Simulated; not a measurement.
# Ta2CS2 MXene monolayer in a perpendicular field, part 2 of 2

What dipole does a perpendicular field induce in the Ta2CS2 MXene monolayer? A positive field points along +c.

Plane-wave DFT, PBE-D3(BJ), built-in PAW.

So far. Step 2 (Relaxing the slab): The lattice constant a goes from 3.226 to 3.258 Å.

## (3) Single point, field 0

A sawtooth potential applies the field, turning back in the middle of the vacuum. With the dipole correction the typed value is the field outside the slab. The induced dipole is small, so the SCF threshold is tight.

The cell differs from the one that the last finished run ended in (c 43.216 → 23.625 Å).

input.yaml reads:

```yaml
crystal:
  lattice:
    - [3.2578305023, 0.0, 0.0]
    - [-1.6289152511, 2.8213639762, 0.0]
    - [0.0, 0.0, 23.624642592]
  atoms:
    - { symbol: S, position: [0.3333333333, 0.6666666667, 0.3809581442] }
    - { symbol: Ta, position: [0.6666666667, 0.3333333333, 0.4498312045] }
    - { symbol: C, position: [0.0, 0.0, 0.5] }
    - { symbol: Ta, position: [0.3333333333, 0.6666666667, 0.5501687955] }
    - { symbol: S, position: [0.6666666667, 0.3333333333, 0.6190418558] }
kpoints:
  mp_grid: { grid: [18, 18, 1] }
  band_path:
    path: [[0, 0, 0], [0.5, 0, 0], [0.33333333, 0.33333333, 0], [0, 0, 0]]
    npoints: 16
hamiltonian:
  xc: pbe
  dispersion: d3bj
scf:
  occupations: { method: fermi_dirac, width: 0.02585 }
  convergence: { dr2_threshold: 1.0e-10 }
efield:
  axis: 3
  dipole_correction: true
  ramp_position: 0.97
  ramp_width: 0.06
  amplitude: 0
output:
  dos: { projected: true, e_range: [-6, 5] }
  write_potential: true
  write_density: true
  volumetric_format: npy
  elf: true
```

Launch:

```console
$ dft run input.yaml --threads 2 --pin off --max-ram 3072MiB --backend cpu --events-out ev --progress --plain --runs-dir out
```

Numbers of over 12 decimals in the logs are rounded to 6 here.

What it wrote:

```text
[...]
Crystal: 5 atoms, lattice volume = 217.147 Å³
Basis set: ecut = 420 eV, 4327 PW (Γ)
Bands: 26, of which v1, the nominal top of the filled ones, is band 21 counted from 1 (20 counted from 0)
Symmetry: 6 space group operations
k-points: 37 of 324 (time reversal used)
[...]
SCF iter   1: F=—  HF=-21926.025575 eV  |F-HF|=—  |Δ(HF+E_count)|=         —  Δρ=2.75e-3  dr2=1.20e-1  ethr=1.77e-3  p=0.000 e·Å  D=1.77e-14 V/Å  ΔV_dip=-0.00 eV  dr2_dipole=4.67e-11  V_vac-E_F(+/−)=5.74/5.74 eV  ⟨swp⟩=10.1  Hψ=6056  notcnv=0
efield: sawtooth ramp at fractional position 0.9700 (set: `efield.ramp_position`, or a place that a band, a saddle search or an elastic batch's reference lends), width 0.0600; the density the first Hamiltonian is built on has a dipole p = 0.000 e·Å; the dipole correction subtracts the counter field D = 1.77e-14 V/Å, which shifts the + side's vacuum level by -0.00 eV against the − side's; the planar-averaged density in the ramp window peaks in size at 2.2e-5 e/Å³
[...]
SCF iter   2: F=—  HF=-21926.039349 eV  |F-HF|=—  |Δ(HF+E_count)|=   1.38e-2  Δρ=3.60e-3  dr2=2.20e-1  ethr=2.86e-4  p=0.000 e·Å  D=3.98e-5 V/Å  ΔV_dip=-0.00 eV  dr2_dipole=7.37e-9  V_vac-E_F(+/−)=5.13/5.13 eV  ⟨swp⟩=4.1  Hψ=1925  notcnv=0  defer=20
[...]
SCF iter  10: F=-21926.013601 eV  HF=-21926.013601 eV  |F-HF|=1.09e-11  |Δ(HF+E_count)|=  8.08e-10  Δρ=1.08e-7  dr2=3.37e-11  ethr=1.00e-12  p=-0.000 e·Å  D=-2.10e-7 V/Å  ΔV_dip=0.00 eV  dr2_dipole=7.67e-13  V_vac-E_F(+/−)=5.41/5.41 eV  ⟨swp⟩=6.3  Hψ=3857  notcnv=0
SCF 1 converged in 10 iterations: F = -21926.013601 eV  dr2 = 3.37e-11
[...]
NSCF: frozen V_eff on 49 k-points
efield: sawtooth ramp at fractional position 0.9700 (kept from the solve that this one continues, or follows in the run), width 0.0600; the density the first Hamiltonian is built on has a dipole p = -0.000 e·Å; the dipole correction subtracts the counter field D = -2.10e-7 V/Å, which shifts the + side's vacuum level by +0.00 eV against the − side's; the planar-averaged density in the ramp window peaks in size at 4.7e-6 e/Å³
[...]
SCF converged after 10 iterations
Free energy (F): -21926.013601 eV
[...]
Internal energy: -21926.011712 eV  (E = F + TS)
E sigma→0 (E₀):  -21926.012657 eV
Entropy (-TS):   -0.001890 eV (-0.378 meV/atom)
Fermi energy:    1.304270 eV
Dipole field:    D = 0.000001 V/Å  (p = 0.000001 e·Å, saw-weighted, corrected)
Work function:   Φ+ = 5.4102 eV   Φ− = 5.4102 eV
Levels:          The Fermi level and band energies are counted from a zero that moves with the ramp; work functions are not
[...]
--- Band table (eV; the first three rows and the last of 37) ---
  k-point 0: bands = [... 17 lower, -0.8299, 0.6459, 0.6459, 1.1166, 1.1166, 1.2245, 3.1914, 3.1914, ... 1 higher]
  k-point 1: bands = [... 17 lower, -0.5668, 0.2508, 0.3574, 0.9484, 1.3696, 1.5566, 3.1736, 3.2646, ... 1 higher]
  k-point 2: bands = [... 17 lower, -0.6734, -0.3139, -0.0189, 0.6818, 1.6581, 1.9012, 3.1683, 3.5166, ... 1 higher]
  k-point 36: bands = [... 17 lower, -2.4485, -2.1457, -2.1457, 2.2522, 2.2522, 2.2892, 4.4188, 4.4188, ... 1 higher]
```

Elapsed: 23 s, on 2 threads of Arm Neoverse V2, shared host; peak memory 0.53 GiB.

Numbers from this step:

| Quantity | Value |
| --- | --- |
| energy at zero smearing | -21926.0127 eV |
| work function, upper face | 5.410 eV |
| dipole along the normal | 1.10e-6 e·Å |

Running mean over a fixed 2.5 Å (it still follows the layers) of the planar mean; the ramp of the sawtooth is left out. The electron's electrostatic potential energy less the Fermi level by z:

```csv
z (Å),electron's electrostatic potential energy less the Fermi level (eV)
3.0,5.41
3.5,5.41
4.0,5.41
4.5,5.41
5.0,5.41
5.5,5.41
6.0,5.39
6.5,5.30
7.0,4.82
7.5,3.10
8.0,0.580
8.5,-1.83
9.0,-4.64
9.5,-8.53
10.0,-10.7
10.5,-11.2
11.0,-11.9
11.5,-12.6
12.0,-12.7
12.5,-12.1
13.0,-11.4
13.5,-10.8
14.0,-9.35
14.5,-5.59
15.0,-2.42
15.5,-0.0597
16.0,2.50
16.5,4.54
17.0,5.24
17.5,5.37
18.0,5.40
18.5,5.41
19.0,5.41
19.5,5.41
20.0,5.41
20.5,5.41
```

The density of states has structure finer than the step of the table below, so its rows give means over 0.2 eV, whole bins alone (the curve runs from -6 to 1.83 eV). Peaks (eV: height): -5.61: 8.35, -4.87: 9.93, -4.68: 11.6, -4.54: 5.84, -4.46: 6.01, -3.35: 5.81, -2.47: 7.30.

Density of states against energy, zero at the Fermi level; means over each step:

```csv
energy (eV),density of states (states/eV a cell)
-5.8,1.42
-5.6,5.21
-5.4,2.87
-5.2,0.376
-5.0,2.65
-4.8,8.10
-4.6,6.77
-4.4,4.39
-4.2,2.43
-4.0,4.48
-3.8,3.08
-3.6,3.28
-3.4,4.00
-3.2,3.41
-3.0,3.50
-2.8,3.51
-2.6,4.68
-2.4,5.63
-2.2,3.74
-2.0,2.15
-1.8,1.40
-1.6,1.61
-1.4,1.93
-1.2,1.42
-1.0,1.35
-0.8,1.36
-0.6,1.68
-0.4,1.12
-0.2,0.635
0.0,1.10
0.2,1.66
0.4,1.44
0.6,1.33
0.8,1.18
1.0,1.36
1.2,1.17
1.4,1.18
1.6,1.64
```

Projected DOS per atom over height of the atomic layer and energy from the Fermi level. Layers: S Ta C Ta S from below.

Ten even steps from '_' (0.06 states/eV) to '@' (2.36 states/eV), each cell a mean:
```
__::__::__
__..__..__
__..__..__
__..__..__
__..__..__
__________
__..__..__
__..__..__
....__....
..______..
::..__..::
++::__::++
**::..::**
==..__..==
==::__::==
--..__..--
--::..::--
::--==--::
++**@@**++
__________
::::--::::
__......__
```
Columns: height of the atomic layer (Å) from 9 to 14.6 (not evenly spaced); rows upwards: energy from the Fermi level (eV) from -5.96 to 1.78.

The electronic bands at the labelled points (eV, zero at the Fermi level):

```csv
point,band 18,band 19,band 20,band 21,band 22,band 23,band 24,band 25
Γ,-2.13,-0.66,-0.66,-0.19,-0.19,-0.08,1.89,1.89
halfway,-2.38,-2.10,-1.64,-1.62,0.99,1.33,1.89,2.77
M,-2.52,-2.47,-2.20,-1.53,1.66,2.56,3.09,3.30
halfway,-3.33,-3.13,-2.74,-0.71,1.95,2.21,2.45,3.53
K,-3.75,-3.45,-3.45,0.95,0.95,0.98,3.11,3.11
halfway,-2.94,-2.37,-2.31,-0.39,-0.13,2.16,2.43,2.92
Γ,-2.13,-0.66,-0.66,-0.19,-0.19,-0.08,1.89,1.89
```

Valence density in the ca plane at fractional y = 0.333, with atoms of Ta and S within 0.2 Å of it. It is the smooth field of the valence electrons, not physical close to the nuclei.

Values in e/Å³, 5 rows by 16 columns, each cell a mean:
```
0.0 0.0 0.0 0.0 0.0 0.0 0.1 0.2 1.6 1.6 0.3 0.3 0.8 0.7 0.1 0.0
0.0 0.0 0.0 0.0 0.0 0.0 0.0 0.2 3.1 3.1 0.2 0.3 0.8 0.8 0.1 0.0
0.0 0.0 0.0 0.0 0.0 0.0 0.1 0.3 1.7 1.7 0.3 0.3 0.8 0.7 0.1 0.0
0.0 0.0 0.0 0.0 0.0 0.0 0.2 0.5 0.3 0.4 0.5 0.5 0.3 0.2 0.0 0.0
0.0 0.0 0.0 0.0 0.0 0.0 0.2 0.5 0.3 0.4 0.5 0.5 0.3 0.2 0.0 0.0
```
Columns run along c (16.0 Å, from fractional 0.08 to 0.75 of the cell), rows up along a (3.3 Å). Atoms in or near the plane, at fractional coordinates: Ta at (0.45, 0.67), S at (0.62, 0.67).

ELF in the ca plane at fractional y = 0.333, with atoms of Ta and S within 0.2 Å of it. It is the smooth field of the valence electrons, not physical close to the nuclei.

Ten even steps from '0' (0.00) to '9' (0.93), each cell a mean:
```
00000000000002355423553243212688898742000000
00000000000000012137666223225774599974100000
00000000000000001146237312225751199974200000
00000000000000122236666223224775699864100000
00000000000012456533442343212588888641000000
00000000000135778753124653222245543100000000
00000000000246888864235763232122110000000000
00000000000135778752123553221256653200000000
```
Columns run along c (16.0 Å, from fractional 0.14 to 0.81 of the cell), rows up along a (3.3 Å). Atoms in or near the plane, at fractional coordinates: Ta at (0.45, 0.67), S at (0.62, 0.67).

Electrostatic potential energy in the ca plane at fractional y = 0.333, with atoms of Ta and S within 0.2 Å of it. With pseudopotentials it is smooth inside the atoms' cores, unlike the true potential.

Ten even steps from '0' (-38 eV) to '9' (7 eV), each cell a mean:
```
99999999999999998864224788777764478999999999
99999999999999999740001578888620027999999999
99999999999999999730000478888601206999999999
99999999999999999741001588888720037999999999
99999999999999998874335788777775579999999999
99999999999999987887778887656788899999999999
99999999999999877788888876545789999999999999
99999999999999988887777887656788899999999999
```
Columns run along c (16.0 Å, from fractional 0.14 to 0.81 of the cell; values clipped at the 3rd and 97th percentile), rows up along a (3.3 Å). Atoms in or near the plane, at fractional coordinates: Ta at (0.45, 0.67), S at (0.62, 0.67).

The work function of the upper face is 5.41 eV.

## (4) Single point, field 0.1 V/Å

Changes to input.yaml since step 3:

```diff
@@ -27,5 +27,4 @@
   ramp_width: 0.06
-  amplitude: 0
+  amplitude: 0.1
 output:
-  dos: { projected: true, e_range: [-6, 5] }
   write_potential: true
@@ -33,2 +32 @@
   volumetric_format: npy
-  elf: true
```

What it wrote:

```text
[...]
Crystal: 5 atoms, lattice volume = 217.147 Å³
Basis set: ecut = 420 eV, 4327 PW (Γ)
Bands: 26, of which v1, the nominal top of the filled ones, is band 21 counted from 1 (20 counted from 0)
Symmetry: 6 space group operations
k-points: 37 of 324 (time reversal used)
[...]
k-point 0: bands = [... 17 lower, -0.8302, 0.6455, 0.6455, 1.1163, 1.1163, 1.2242, 3.1911, 3.1911, ... 1 higher]
  k-point 1: bands = [... 17 lower, -0.5671, 0.2504, 0.3571, 0.9481, 1.3692, 1.5563, 3.1733, 3.2643, ... 1 higher]
  k-point 2: bands = [... 17 lower, -0.6738, -0.3142, -0.0192, 0.6816, 1.6578, 1.9008, 3.1680, 3.5162, ... 1 higher]
  k-point 36: bands = [... 17 lower, -2.4389, -2.1614, -2.1306, 2.2502, 2.2536, 2.2889, 4.4165, 4.4205, ... 1 higher]
[key lines of the parts left out:]
SCF converged after 12 iterations
Free energy (F): -21926.015502 eV
Fermi energy:    1.303932 eV
Dipole field:    D = 0.031667 V/Å  (p = 0.038001 e·Å, saw-weighted, corrected)
```

Run time: 25 s. Hardware: 2 threads; peak memory 0.53 GiB.

The dipole is 0.0380 e·Å.

## (5) Atoms held, field -0.1 V/Å

Changes to input.yaml since step 4:

```diff
@@ -27,3 +27,3 @@
   ramp_width: 0.06
-  amplitude: 0.1
+  amplitude: -0.1
 output:
```

What it wrote:

```text
[...]
Crystal: 5 atoms, lattice volume = 217.147 Å³
Basis set: ecut = 420 eV, 4327 PW (Γ)
Bands: 26, of which v1, the nominal top of the filled ones, is band 21 counted from 1 (20 counted from 0)
Symmetry: 6 space group operations
k-points: 37 of 324 (time reversal used)
[...]
k-point 0: bands = [... 17 lower, -0.8302, 0.6455, 0.6455, 1.1163, 1.1163, 1.2242, 3.1911, 3.1911, ... 1 higher]
  k-point 1: bands = [... 17 lower, -0.5671, 0.2504, 0.3571, 0.9481, 1.3692, 1.5563, 3.1733, 3.2643, ... 1 higher]
  k-point 2: bands = [... 17 lower, -0.6738, -0.3142, -0.0192, 0.6816, 1.6578, 1.9008, 3.1680, 3.5162, ... 1 higher]
  k-point 36: bands = [... 17 lower, -2.4389, -2.1614, -2.1306, 2.2502, 2.2536, 2.2889, 4.4165, 4.4205, ... 1 higher]
[key lines of the parts left out:]
SCF converged after 11 iterations
Free energy (F): -21926.015502 eV
Fermi energy:    1.303932 eV
Dipole field:    D = -0.031669 V/Å  (p = -0.038004 e·Å, saw-weighted, corrected)
```

The job ended after 24 s (2 threads; peak memory 0.53 GiB).

The dipole is -0.0380 e·Å.

## (6) Response, atoms held

This step: plane-wave DFT, PBE-D3(BJ), built-in PAW; response to a field along the normal, atoms held.

The dipoles give the slope, and the difference of two potentials shows where the field is screened.

This step gave:

```yaml
equivalent_conductor_thickness_p_eps_0ae: 7.481 Å
distance_between_the_outer_atoms: 5.625 Å
```

Table of dipole of the cell by applied field:

```csv
applied field (V/Å),dipole of the cell (e·Å)
-0.1000,-0.0380
0.0000,1.1e-6
0.1000,0.0380
```

Local field over the applied field, running mean. From the potentials at -0.1 and 0.1 V/Å; running mean over 2.5 Å. Local field over applied field against z:

```csv
z (Å),local field over applied field
4.5,0.999
5.0,0.997
5.5,0.992
6.0,0.975
6.5,0.931
7.0,0.832
7.5,0.679
8.0,0.502
8.5,0.323
9.0,0.174
9.5,0.0851
10.0,0.0474
10.5,0.0342
11.0,0.0351
11.5,0.0349
12.0,0.0340
12.5,0.0358
13.0,0.0334
13.5,0.0427
14.0,0.0717
14.5,0.146
15.0,0.281
15.5,0.457
16.0,0.636
16.5,0.798
17.0,0.912
17.5,0.967
18.0,0.989
18.5,0.997
19.0,0.999
```

Electrons, planar mean, per unit field. The induced electron density by z:

```csv
z (Å),induced electron density (e/Å³ per V/Å)
4.5,3.0e-6
5.0,1.0e-5
5.5,3.4e-5
6.0,1.1e-4
6.5,3.3e-4
7.0,9.2e-4
7.5,0.00224
8.0,0.00367
8.5,0.00232
9.0,9.4e-4
9.5,4.5e-4
10.0,-6.9e-4
10.5,2.2e-4
11.0,1.7e-4
11.5,1.1e-4
12.0,-6.1e-5
12.5,-9.5e-5
13.0,-4.9e-4
13.5,6.7e-4
14.0,-7.7e-5
14.5,-1.0e-3
15.0,-0.00169
15.5,-0.00371
16.0,-0.00267
16.5,-0.00117
17.0,-4.3e-4
17.5,-1.5e-4
18.0,-4.6e-5
18.5,-1.4e-5
19.0,-4.1e-6
```

By hand: between -0.1 and 0.1 V/Å the dipole changes by 0.07600 e·Å, a slope of 0.3800 e·Å²/V. A perfect conductor of thickness t has p = ε₀AEt, so t = 180.95 × 0.3800 / 9.192 = 7.48 Å (e/ε₀ = 180.95 V·Å, A in Å²).

The induced dipole is that of a conductor 7.48 Å thick.

## (7) Results

| Quantity | Value |
| --- | --- |
| gap without field | none |
| work function, upper face | 5.41 eV |
| equivalent conductor thickness, atoms held | 7.48 Å |

In words: The induced dipole equals that of a perfect conductor 7.48 Å thick, while the outer atoms lie 5.62 Å apart. There is no gap over 0.03 eV, with or without the field. The main runs have no spin polarisation; a magnetic state could lie lower and would change these results. Spin-orbit coupling is left out, which matters for the bands of elements this heavy. The MXene's terminations sit over the metal atoms of its far layer; the site over carbon or nitrogen, which some compounds prefer, was not run.

[Logs are printed without paths, hosts, clocks, repeated set-up lines and the standing remarks that a program may print on its own settings, such as how far it seeks lower states.]

[Hosts, paths, dates, database ids (printed as entryN), source tags and the programs' standing remarks are cut or masked in the printed files.]

[Maps of the electrostatic potential energy from the program leave out the sawtooth potential of an applied field or a dipole correction, so their vacuum need not be flat; planar profiles and work functions include it.]

[The density of states shown here was stored with 400 of the rows of the run's finer table, so its peaks can read low, often by over a quarter, or be missed, and its means over a window can be off by a tenth or more.]
